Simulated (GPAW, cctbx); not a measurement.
# Reading charge transfer from structure factors

GaNi, Pm-3m (no. 221), a = 2.9273 Å, b = 2.9273 Å, c = 2.9273 Å, α = 90.00°, β = 90.00°, γ = 90.00°.

| atom | mult. | x | y | z |
| --- | --- | --- | --- | --- |
| Ga1 | 1 | 0 | 0 | 0 |
| Ni1 | 1 | 1/2 | 1/2 | 1/2 |

The structure was built from the caesium chloride structure type, with a starting volume within about 10 % of a database entry's, and then relaxed; it need not be the stable form.

Absolute values of the static structure factors of the conventional cell from DFT (PBE, GPAW) against free spherical atoms, in electrons:

| hkl | d (Å) | free atoms | crystal |
| --- | --- | --- | --- |
| 010 | 2.927 | 2.83 | 2.60 |
| 011 | 2.070 | 43.97 | 43.96 |
| 111 | 1.690 | 2.80 | 2.75 |
| 020 | 1.464 | 37.28 | 37.33 |
| 021 | 1.309 | 2.71 | 2.72 |
| 121 | 1.195 | 32.66 | 32.73 |
| 022 | 1.035 | 29.17 | 29.22 |
| 122 | 0.976 | 2.37 | 2.41 |
| 030 | 0.976 | 2.37 | 2.41 |
| 031 | 0.926 | 26.45 | 26.46 |

**Question.** Which way does charge move, and which reflections show it best?

Project each element's phase sum on the total phase. |F| rises if density moves to atoms that scatter in phase and falls if it moves to atoms that scatter against it; the rule is for low angles, since changes of shape take over beyond. Where all elements are in phase the terms compete, and the compactness of the donor's and the acceptor's density matters too.

| hkl | Ga in phase | Ni in phase | change (e) | (%) |
| --- | --- | --- | --- | --- |
| 010 | +1.0 | -1.0 | -0.24 | -8.4 |
| 011 | +1.0 | +1.0 | -0.01 | 0.0 |
| 111 | +1.0 | -1.0 | -0.05 | -1.8 |
| 020 | +1.0 | +1.0 | +0.05 | +0.1 |
| 021 | +1.0 | -1.0 | +0.01 | +0.6 |
| 121 | +1.0 | +1.0 | +0.07 | +0.2 |
| 022 | +1.0 | +1.0 | +0.04 | +0.2 |
| 122 | +1.0 | -1.0 | +0.04 | +1.7 |

Low-angle reflections that set elements apart and change by more than 0.05 e: 010. The sign fits a gain of density on Ni and a loss on Ga. The best witness is 010, -8.4 %, where Ni enters with -1.0. The real-space density agrees: Voronoi charges Ga +0.20, Ni -0.20 e. The shortest bond, Ga–Ni, has Δρ = +0.01 e/Å³ at its midpoint.

Measured cost of the runs behind these results (GaNi), on shared hosts:

| program | run | level | atoms | k-mesh | cutoff | hardware | wall time |
| --- | --- | --- | --- | --- | --- | --- | --- |
| GPAW | relaxation | PBE, spin-polarised | 2 | 6×6×6 | 570 eV | 4 MPI ranks of Arm Neoverse N1 | 23 s |
| GPAW | SCF and density | PBE, spin-polarised | 2 | 8×8×8 | 450 eV | 4 MPI ranks of Arm Neoverse N1 | 12 s |
| cctbx | structure factors | – | – | – | – | 1 thread of Arm Neoverse N1 | 0.41 s |

Each time is that of one step. Some steps read the files of earlier runs, which need not all be listed here.
